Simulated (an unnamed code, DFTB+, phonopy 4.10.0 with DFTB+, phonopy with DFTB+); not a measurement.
# AgBi2 (Fm-3m): cheap methods against DFT phonons, part 2 of 4

Wanted: phonons of AgBi2 (Fm-3m) from tight binding beside DFT, with their cost.

unnamed code; DFT LDA, scalar-relativistic, plane waves, PAW (first level; the others are named where they enter).

So far. Step 2 (A first look): No gap opens on this mesh, so smearing is kept; the start stands at 5.0 GPa. Step 4 (Tight relaxation): The pressure is down to 8.8e-5 GPa, small enough for phonons.

The structure was built from a prototype and need not be the compound's stable phase.

### 5. Reference phonons by linear response

Linear response needs no supercell and no finite shift, so it serves as the reference.

Input file input.yaml:

```yaml
crystal:
  lattice:
    - [-3.4484065726, 0.0, 3.4484065726]
    - [0.0, 3.4484065726, 3.4484065726]
    - [-3.4484065726, 3.4484065726, 0.0]
  atoms:
    - { symbol: Bi, position: [0.75, 0.75, 0.75] }
    - { symbol: Bi, position: [0.25, 0.25, 0.25] }
    - { symbol: Ag, position: [0.0, 0.0, 0.0] }
kpoints:
  mp_grid: { grid: [12, 12, 12] }
hamiltonian:
  xc: lda
scf:
  occupations: { method: methfessel_paxton, width: 0.15 }
output:
  eigenvalues: true
phonons:
  method: dfpt
  qmesh: [3, 3, 3]
  temperatures: { t_max: 1000, t_step: 50 }
  qpath:
    path:
      - [[0.0, 0.0, 0.0], [0.0, 0.5, 0.5], [0.0, 0.625, 0.375]]
      - [[-0.375, 0.375, 0.0], [0.0, 0.0, 0.0], [0.0, 0.5, 0.0], [-0.25, 0.5, 0.25], [0.0, 0.5, 0.5]]
    npoints: 12
```

The run is started by

```console
$ dft run input.yaml --threads 2 --pin off --max-ram 5120MiB --backend cpu --events-out ev --progress --plain --runs-dir out
```

Numbers of over 12 decimals in the logs are rounded to 6 here.

Log:

```text
[...]
Crystal: 3 atoms, lattice volume = 82.014 Å³
Basis set: ecut = 420 eV, 1639 PW (Γ), exchange–correlation on 72×72×72 points (8 copies of the dense FFT grid, shifted against one another)
Bands: 30, of which v1, the nominal top of the filled ones, is band 25 counted from 1 (24 counted from 0)
Symmetry: 48 space group operations
k-points: 72 of 1728
[...]
SCF iter   1: F=—  HF=-31629.743382 eV  |F-HF|=—  |Δ(HF+E_count)|=         —  Δρ=9.44e-3  dr2=7.05e-2  ethr=1.77e-3  ⟨swp⟩=5.9  Hψ=8580  notcnv=0
[...]
SCF iter   8: F=-31629.727902 eV  HF=-31629.727902 eV  |F-HF|=3.64e-12  |Δ(HF+E_count)|=  1.46e-10  S|Δr|=    0.00e0  Δρ=3.69e-8  dr2=1.12e-12  ethr=1.00e-12  ⟨swp⟩=9.6  Hψ=12534  notcnv=0
SCF 1 converged in 8 iterations: F = -31629.727902 eV  dr2 = 1.12e-12
[...]
phonons: the bands overlap, so this run is a metal and interpolates without the dipole-dipole term. If the crystal is really an insulator or semiconductor, its LO-TO splitting is missing
NSCF: frozen V_eff on 72 k-points
WARN: eigensolver did not converge (k=36): 1 band(s) unlocked after 20 sweeps at ethr=1.87e-12 eV (storage-precision floor; scheduled 1.00e-12 eV) (lowest unlocked band 29, counted from 0; max residual 8.50e-6 eV among the unlocked bands, 8.50e-6 eV over every band; other slots of this pass that fall short are told together in one closing line; warning suppressed until the next SCF loop or pass starts)
WARN: eigensolver did not converge in 4 slots of this pass, the one above among them; of largest residual over every band (k=39): 1 band(s) unlocked (lowest unlocked band 29, counted from 0; max residual 1.57e-4 eV among the unlocked bands, 1.57e-4 eV over every band); of lowest unlocked band (k=36): band 29
[...]
DFPT response loops at q = (0, 0, 0) (fractional): preconditioner auto → Kerker (q_TF=auto, 2.504 Å⁻¹) (partly filled bands, converged f_vac=0.042); β = 1.00, the filter's whole step (`scf.mixing.beta` (0.50) is not read by the response loops under this deck's `scf.mixing.preconditioner`; to damp them name `kerker` or `kerker_dos`, under which they read `scf.mixing.beta`, and type it under 1.00, their step now; both keys bind the ground state too); Broyden in place of MSR1
[...]
phonons.qmesh, q = [0.0000, 0.0000, 0.3333]: its response loops start from zero, take more passes and end by a threshold: the memory limit or budget leaves too little room for the subspace of the ground state's own states beside the solves, or none could be made (phonons.method)
[...]
SCF converged after 8 iterations
[...]
Free energy (F): -31629.727902 eV
[...]
Internal energy: -31629.726597 eV  (E = F + TS)
E sigma→0 (E₀):  -31629.727576 eV
Entropy (-TS):   -0.001306 eV (-0.435 meV/atom)
Fermi energy:    12.260506 eV
[...]
--- Band table (eV; the first three rows and the last of 72) ---
  k-point 0: bands = [... 21 lower, 11.6158, 11.6158, 11.6158, 13.3428, 13.3428, 13.3428, 14.4120, 15.6329, ... 1 higher]
  k-point 1: bands = [... 21 lower, 11.2577, 11.5368, 11.5368, 12.8754, 13.2716, 13.2716, 15.0907, 15.7594, ... 1 higher]
  k-point 2: bands = [... 21 lower, 10.5026, 11.3390, 11.3390, 12.3445, 13.0699, 13.0699, 15.3694, 16.1446, ... 1 higher]
  k-point 71: bands = [... 21 lower, 7.3477, 8.3931, 11.4911, 11.4911, 15.3841, 15.9699, 16.3968, 16.6363, ... 1 higher]
--- Phonons (Γ-DFPT): 2 representative perturbations + reference (Σ response iterations 6) ---
  ASR residual: 5.194e-5 → 0.000e0 eV/Å²; symmetrization residual: 1.172e-4 eV/Å²
  ASR residual per site (eV/Å²): 4.90e-5 4.90e-5 5.19e-5
  Γ frequencies (cm⁻¹): 0.00 0.00 0.00 79.47 79.47 79.47 104.71 104.71 104.71
--- Phonons (arbitrary-q DFPT): 4 irreducible q on the 3×3×3 mesh ---
  q = [0.0000, 0.0000, 0.0000] (star 1, of the zone-centre solve; hermiticity 6.78e-5, symmetrization 1.98e-12): -0.00 0.00 0.00 79.47 79.47 79.47 104.71 104.71 104.71
  q = [0.0000, 0.0000, 0.3333] (star 8, 2 solved perturbations on 936 of 1728 k-point pairs; hermiticity 1.83e-5, symmetrization 1.82e-10): 32.89 32.89 65.50 71.13 72.05 72.05 111.36 111.36 112.47
  q = [0.0000, 0.3333, 0.3333] (star 6, 4 solved perturbations in 1608 linear systems a pass and spin channel, the states on 510 of 1728 k-point pairs; hermiticity 4.45e-5, symmetrization 1.47e-10): 34.11 34.11 60.77 60.77 69.90 77.05 103.09 105.84 105.84
[...]
sum rule: each row above includes the acoustic sum rule's correction from the zone centre's row sums; it moved no ω² by more than (0.36 cm⁻¹)²
  mesh force constants: q→R imaginary residual 1.32e-16; ASR residual 5.194e-5 → 0.000e0 eV/Å²; symmetrization residual 2.220e-15 eV/Å²
  interpolated dispersion: 74 rows × 9 modes
  density of states and harmonic sums: on the 18×18×18 q-mesh, interpolated from the force constants of a 3×3×3 supercell (no non-analytic term)
  largest difference from the sums on the solved wave vectors: F 4.28e-2 eV, S 5.22e-5 and C_V 9.35e-6 eV/K
  zero-point energy: 0.041844 eV/cell   skipped modes (ω ≤ 0): 5, of them read as no rigid motion or as one in doubt: 2 (2.058e-3 modes/cell left out, lowest -0.96 cm⁻¹)   left out of the sums: 2.86e-4 of the cell's modes: C_V's classical limit lies that fraction below 3 k_B per atom; for a crystal, a wire or a layer, F and S can be off by more, and a phonons.interpolated_qmesh denser along its periods is the remedy for the sampling
```

The job ended after 13 min (2 threads of AMD EPYC 9R45, shared host; peak memory 3.5 GiB).

Worked out from the results:

```
sum-rule residual before enforcement                               : 5.19e-5 eV/Å²
lowest frequency on the path                                       : -1.200 cm⁻¹
share of modes beyond 3i cm⁻¹ on the dense interpolated mesh       : 0
mean frequency                                                     : 75 cm⁻¹
Debye temperature (second moment)                                  : 149 K
logarithmic mean frequency                                         : 68.6 cm⁻¹
highest optical zone-centre mode (no LO-TO term)                   : 104.7 cm⁻¹
lowest optical zone-centre mode                                    : 79.47 cm⁻¹
lowest mode on the q mesh (acoustic ones at the zone centre apart) : 32.89 cm⁻¹
zero-point energy per atom                                         : 13.95 meV
heat capacity at 300 K                                             : 24.63 J/(mol atoms K)
vibrational entropy at 300 K                                       : 52.83 J/(mol atoms K)
```

Frequencies (cm⁻¹) at each irreducible wavevector; negative means imaginary. Frequencies by wavevector:

```
   q (fractions)  star  mode 1  mode 2  mode 3  mode 4  mode 5  mode 6  mode 7  mode 8  mode 9
           0 0 0     1       0       0       0   79.47   79.47   79.47   104.7   104.7   104.7
      0 0 0.3333     8   32.89   32.89    65.5   71.13   72.05   72.05   111.4   111.4   112.5
 0 0.3333 0.3333     6   34.11   34.11   60.77   60.77    69.9   77.05   103.1   105.8   105.8
0 0.3333 -0.3333    12   44.85   45.89   56.23    58.8   64.76   88.74   108.1   111.4   112.5
```

No LO-TO term; unit eigenvectors of the mass-weighted matrix. Modes at Γ, with each element's share of the kinetic energy:

```
mode  frequency (cm⁻¹)  symmetry  Bi %  Ag %
   1               0.0       T1u    79    21
   2               0.0       T1u    79    21
   3               0.0       T1u    79    21
   4              79.5       T2g   100     0
   5              79.5       T2g   100     0
   6              79.5       T2g   100     0
   7             104.7       T1u    21    79
   8             104.7       T1u    21    79
   9             104.7       T1u    21    79
```

Displacements in mode 4 (79.5 cm⁻¹), the largest set to 1:
```
Bi1 -1.00  0.43  0.80
Bi2  1.00 -0.43 -0.80
Ag3  0.00  0.00  0.00
```

Displacements in mode 7 (104.7 cm⁻¹), the largest set to 1:
```
Bi1 -0.26 -0.01  0.04
Bi2 -0.26 -0.01  0.04
Ag3  1.00  0.03 -0.16
```

The lowest mode on the 3×3×3 mesh, acoustic ones at Γ apart, lies at 33 cm⁻¹.

### 6. Displaced cells, DFTB+ GFN1-xTB

Moving one atom of a 3×3×3 supercell by 0.03 Å and reading all forces gives a row of force constants; symmetry keeps the number of cells small. Extended tight binding keeps a minimal basis and fitted matrix elements, to save cost against DFT; its parameters were fitted to molecules.

This step: GFN1-xTB tight binding, periodic (DFTB+ 25.1).

Input file forces.py:

```python
import os
import numpy as np
from ase.io import read, write
from ase.units import Rydberg
from ase.calculators.dftb import Dftb
from glob import glob

def calculator(label):
    return Dftb(label=label, directory=label, kpts={'size': (4, 4, 4), 'gamma': True}, Hamiltonian_='xTB', Hamiltonian_Method='GFN1-xTB', Hamiltonian_SCCTolerance=1e-8, Hamiltonian_MaxSCCIterations=200, Hamiltonian_Filling='Fermi { Temperature [K] = 1160 }', Hamiltonian_Mixer='Broyden { MixingParameter = 0.1 }')

forces = []
for name in sorted(glob('POSCAR-*')):
    atoms = read(name, format='vasp')
    atoms.calc = calculator(name.replace('POSCAR', 'disp'))
    forces.append(atoms.get_forces())
    print(name, 'energy', round(atoms.get_potential_energy(), 6), 'eV  largest force', round(float(abs(forces[-1]).max()), 5), 'eV/A', flush=True)
np.save('forces.npy', np.array(forces))
```

Input file POSCAR:

```
Bi Ag
 1.0000000000000000
    -3.4484065725621988    0.0000000000000000    3.4484065725621988
    -0.0000000000000000    3.4484065725621988    3.4484065725621988
    -3.4484065725621988    3.4484065725621988    0.0000000000000000
 Bi  Ag 
   2   1
Direct
  0.7500000000000001  0.7500000000000001  0.7500000000000002
  0.2500000000000000  0.2500000000000000  0.2500000000000000
  0.0000000000000000 -0.0000000000000000  0.0000000000000000
```

Input file displace.py:

```python
import phonopy
from phonopy.interface.calculator import read_crystal_structure, write_supercells_with_displacements
cell, info = read_crystal_structure('POSCAR', interface_mode='vasp')
ph = phonopy.Phonopy(cell, supercell_matrix=[3, 3, 3], primitive_matrix='P')
ph.generate_displacements(distance=0.03)
write_supercells_with_displacements('vasp', ph.supercell, ph.supercells_with_displacements)
ph.save('phonopy_disp.yaml')
print(len(ph.supercells_with_displacements), 'displaced supercells of', len(ph.supercell), 'atoms')
```

The run is started by

```console
$ python displace.py
$ OMP_NUM_THREADS=2 python forces.py
```

Log:

```text
POSCAR-001 energy -6114.962683 eV  largest force 0.08717 eV/A
POSCAR-002 energy -6114.962507 eV  largest force 0.09415 eV/A
```

The largest force components lie between 0.087 and 0.094 eV/Å.

### 7. Force constants by phonopy, DFTB+ GFN1-xTB

Forces over shifts give the constants, symmetry fills in the rest, and the drift of the forces is removed so that the acoustic modes vanish at Γ. Only wavevectors that fit the supercell are exact.

Input file phonons.py:

```python
import numpy as np
import phonopy

ph = phonopy.load('phonopy_disp.yaml', produce_fc=False, is_nac=False)
f = np.load('forces.npy')
ph.forces = f - f.mean(axis=1, keepdims=True)
ph.produce_force_constants()
ph.symmetrize_force_constants()
ph.run_mesh([3, 3, 3], is_gamma_center=True)
m = ph.get_mesh_dict()
for q, w, x in zip(m['qpoints'], m['weights'], m['frequencies']):
    print('q', np.round(q, 4), 'weight', w, 'THz', np.round(x, 3))
ph.run_mesh([15, 15, 15], is_gamma_center=True)
ph.run_thermal_properties(temperatures=[100, 300], cutoff_frequency=0.05)
for t, F, S, C in zip(*ph.thermal_properties.thermal_properties):
    print(f'T {t:.0f} K  F {F:.3f} kJ/mol  S {S:.3f} J/K/mol  Cv {C:.3f} J/K/mol')
```

The run is started by

```console
$ python phonons.py
```

Log:

```text
<dir> DeprecationWarning: get_mesh_dict() is deprecated. Use the mesh property to access the Mesh result object; its qpoints, weights, frequencies, eigenvectors, and group_velocities attributes replace the dict keys.
  m = ph.get_mesh_dict()
q [0. 0. 0.] weight 1 THz [-0.    -0.     0.     2.354  2.354  2.354  3.058  3.058  3.058]
q [0.3333 0.     0.    ] weight 8 THz [0.878 0.878 1.946 1.946 2.045 2.451 3.479 3.479 3.822]
q [0.3333 0.3333 0.    ] weight 6 THz [1.048 1.048 1.529 1.529 2.279 2.6   3.386 3.45  3.45 ]
q [-0.3333  0.3333  0.    ] weight 12 THz [1.247 1.424 1.44  1.831 2.047 2.878 3.688 3.693 3.809]
T 100 K  F 0.557 kJ/mol  S 78.026 J/K/mol  Cv 66.111 J/K/mol
T 300 K  F -24.121 kJ/mol  S 155.973 J/K/mol  Cv 73.495 J/K/mol
```

Worked out from the results:

* share of modes beyond 3i cm⁻¹ on the dense interpolated mesh: 0.0036
* lowest frequency on the path: -9.363 cm⁻¹
* highest optical zone-centre mode (no LO-TO term): 102.0 cm⁻¹
* lowest optical zone-centre mode: 78.51 cm⁻¹
* lowest mode on the q mesh (acoustic ones at the zone centre apart): 29.29 cm⁻¹

No LO-TO term; unit eigenvectors of the mass-weighted matrix. The modes at Γ (shares of kinetic energy by element, %):

```
mode  frequency (cm⁻¹)  symmetry  Bi %  Ag %
   1               0.0       T1u    79    21
   2               0.0       T1u    79    21
   3               0.0       T1u    79    21
   4              78.5       T2g   100     0
   5              78.5       T2g   100     0
   6              78.5       T2g   100     0
   7             102.0       T1u    21    79
   8             102.0       T1u    21    79
   9             102.0       T1u    21    79
```

Frequencies (cm⁻¹) at each irreducible wavevector; negative means imaginary. Frequencies by wavevector:

```
   q (fractions)  star  mode 1  mode 2  mode 3  mode 4  mode 5  mode 6  mode 7  mode 8  mode 9
           0 0 0     1       0       0       0   78.51   78.51   78.51     102     102     102
      0.3333 0 0     8   29.29   29.29   64.92   64.92   68.23   81.76   116.1   116.1   127.5
 0.3333 0.3333 0     6   34.97   34.97   51.01   51.01   76.03   86.73     113   115.1   115.1
-0.3333 0.3333 0    12    41.6   47.49   48.03   61.06   68.27      96     123   123.2     127
```

Phonopy, no LO-TO term. The phonon branches at the labelled points (cm⁻¹):

```
    point  branch 1  branch 2  branch 3  branch 4  branch 5  branch 6  branch 7  branch 8  branch 9
        Γ         0         0         0        78        78        78       102       102       102
  halfway        25        25        56        56        73        82       111       113       113
        X        33        33        56        56        64        96       114       118       118
  halfway        36        37        54        59        64        95       116       119       121
        U        40        44        50        62        65        96       120       122       126
jump to K        40        44        50        62        65        96       120       122       126
  halfway        21        31        54        70        70        78       114       117       121
        Γ         0         0         0        78        78        78       102       102       102
  halfway        22        22        62        67        67        71       112       112       122
        L        36        36        66        66        66       103       120       120       130
  halfway        40        42        56        64        66        98       122       122       128
        W        40        50        50        59        62        95       124       124       126
  halfway        38        40        56        57        64        95       118       122       122
        X        33        33        56        56        64        96       114       118       118
```

The phonon branches as a text plot (rows in cm⁻¹):

```
    127 |                ******              ****************
    121 |             ***********           *   *********  *****
    115 |      **********      ****       ** ***              ***
    110 |   *****                ***     ****
    104 |****                      *******       ****
     98 |           **********                  *    ****     ***
     92 |         **          *                *         *****
     86 |    **  *             *
     81 |****  **               *    ***      *
     75 | **   * *               ****** **** *
     69 |   *     **      ******** *      ******* *****
     63 |    **     ***********   *         *********************
     57 |     **    ****        **                   **   *******
     52 |    *  ****   ***  ****  *        *           ******
     46 |                ****                          *** **
     40 |   *           *******    *      *         ***********
     34 |       ********      **               *****          ***
     28 |  *                   ***  *    *   **
     22 |      *                * *     *   *
     17 |     *                    *       *
     11 | *                      *  ***  **
      5 |    *                       ** *
     -1 |*                             *
     -6 | ***                     *****
         Γ           X  U|K            Γ         L        W     X
```

The phonon density of states has structure finer than the step of the table below, so its rows give means over 5 cm⁻¹, whole bins alone (the curve runs from -18.3 to 144 cm⁻¹). Peaks (cm⁻¹: height): Ag 39.8: 0.0428, 121.3: 0.174; Bi 39.8: 0.116, 65.2: 0.150, 95.8: 0.0950, 121.3: 0.0635.

Phonopy on the run's constants, 15x15x15 mesh, Gaussian sigma 2.0 cm-1. The phonon density of states by wavenumber; means over each step; values in 1/cm⁻¹/cell:

```
wavenumber (cm⁻¹)       Ag       Bi
              -15   4.6e-6   1.9e-5
              -10   3.3e-4  0.00123
               -5   9.5e-4  0.00352
                0   3.3e-4  0.00122
                5   5.1e-4  0.00186
               10  0.00168  0.00600
               15  0.00244  0.00849
               20  0.00369   0.0121
               25  0.00536   0.0168
               30  0.00980   0.0288
               35   0.0250   0.0709
               40   0.0382    0.105
               45   0.0150   0.0437
               50   0.0125   0.0611
               55   0.0138   0.0972
               60  0.00846    0.114
               65  0.00617    0.145
               70  0.00419    0.101
               75  0.00313   0.0454
               80  0.00164   0.0227
               85  0.00132   0.0157
               90  0.00126   0.0281
               95  0.00105   0.0813
              100  0.00153   0.0305
              105   0.0103  0.00541
              110   0.0325   0.0113
              115   0.0932   0.0295
              120    0.161   0.0567
              125    0.115   0.0441
              130   0.0292   0.0115
              135   6.8e-4   2.8e-4
              140        0        0
```

The thermal lines of the log leave the imaginary modes out and are not taken as results.

The top of the spectrum, reached at another wavevector, goes from 114 cm⁻¹ in the first level to 130 cm⁻¹ in the same cell, which was relaxed with LDA and not with GFN1-xTB.

(Continued in part 3 of 4.)

[Host names and launcher messages were left out of these logs when they were recorded.]

[Logs are printed without paths, hosts, clocks, repeated set-up lines and the standing remarks that a program may print on its own settings, such as how far it seeks lower states.]

[Hosts, paths, dates, database ids (printed as entryN), source tags and the programs' standing remarks are cut or masked in the printed files.]
